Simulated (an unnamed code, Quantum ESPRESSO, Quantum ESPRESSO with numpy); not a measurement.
# GeBr2 (invented, fluorite type): Seebeck coefficient, 300 K against n-type doping, fitted and tested on a withheld row

System: GeBr2 (invented, fluorite type), 1 Ge and 2 Br in the cell, space group Fm-3m. Cell as run: a = 4.901, b = 4.901, c = 4.901 Å, angles 60.0, 60.0, 60.0°, 3 atoms.

Method: DFT PBE, scalar-relativistic, plane waves, PseudoDojo norm-conserving pseudopotentials (Quantum ESPRESSO 7.5 and the unnamed code). Semilocal functionals usually give gaps that are too small, and light masses that are too light along with them. Spin–orbit coupling is left out, which can shift and split bands of the heavier elements. The structure was built on a prototype and is not known to exist; its stability against other structures was not tested. The cell is held at the given size, where this functional leaves a pressure of 1.1 GPa; gaps, masses and elastic constants belong to that cell. The cutoff lies under the value recommended for these files.

Boltzmann transport in rigid bands with a constant relaxation time, without phonon drag. Mean of the diagonal.

Computed values, one withheld:

```csv
n-type doping (cm⁻³),"Seebeck coefficient, 300 K (μV/K)"
1.000e17,-720.9
1.000e18,-522.8
3.000e18,-428.8
1.000e19,?
3.000e19,-238.6
1.000e20,-152.4
3.000e20,-93.2
1.000e21,-52.0
```

**Question.** What Seebeck coefficient, 300 K should the row at n-type doping = 1.000e19 cm⁻³ hold? Fit a suitable law to the other rows.

**Law.** For a non-degenerate semiconductor the Seebeck coefficient moves by (k/e) ln 10 = 198 μV/K for each decade of carriers, a straight line in log10 n. Only rows with |S| over 200 μV/K (a picked bound, near the onset of degeneracy) and past any maximum of |S| are used. In symbols, S = c0 + c1 log10 n, with Seebeck coefficient, 300 K in μV/K.

**Fit.** Least squares on 4 rows: the means are 18.2385 for log10 n and -477.775 for the value; the sums about the means are Sxx = 3.18153 and Sxy = 619.748. So c1 = Sxy/Sxx = 194.796 and c0 = -477.775 − c1 × 18.2385 = -4030.55.

| n-type doping (cm⁻³) | log10 n | computed | fit | computed − fit |
| --- | --- | --- | --- | --- |
| 1.000e17 | 17 | -720.9 | -719.02 | -1.88 |
| 1.000e18 | 18 | -522.8 | -524.22 | 1.42 |
| 3.000e18 | 18.477 | -428.8 | -431.30 | 2.50 |
| 3.000e19 | 19.477 | -238.6 | -236.51 | -2.09 |

The slope is 195 μV/K a decade, 98 % of the non-degenerate 198.

**Prediction.** At n-type doping = 1.000e19 cm⁻³, log10 n = 19, so the law predicts -329.43 μV/K. The computed value is -327.3 μV/K, 2.13 above the prediction (0.6 % of it). The row lies between fitted rows, so this is an interpolation. The miss is about equal to the rms residual of the fit, 2.01.

Measured cost of this study's runs, whether or not they are used above (Quantum ESPRESSO's pw.x, PBE, GeBr2, 3 atoms, cutoff 78 Ry), all on 4 MPI ranks of Arm Neoverse V2, shared host:

| run | k-mesh | dense mesh | runs | wall time |
| --- | --- | --- | --- | --- |
| SCF | 6×6×6 | – | 2 | 5.8 to 13 s each |
| cell relaxation | 6×6×6 | – | 1 | 50 s |
| states at fixed density | 14×14×14 | 14×14×14 | 1 | 43 s |
| bands at fixed density | – | – | 4 | 8.1 to 64 s each |

Each time is that of one step. Some steps read the files of earlier runs, which need not all be listed here.

[Launcher and loader lines and one remark on files are left out of these logs.]

[Logs are printed without paths, hosts, clocks, repeated set-up lines and the standing remarks that a program may print on its own settings, such as how far it seeks lower states.]

[Hosts, paths, dates, database ids (printed as entryN), source tags and the programs' standing remarks are cut or masked in the printed files.]
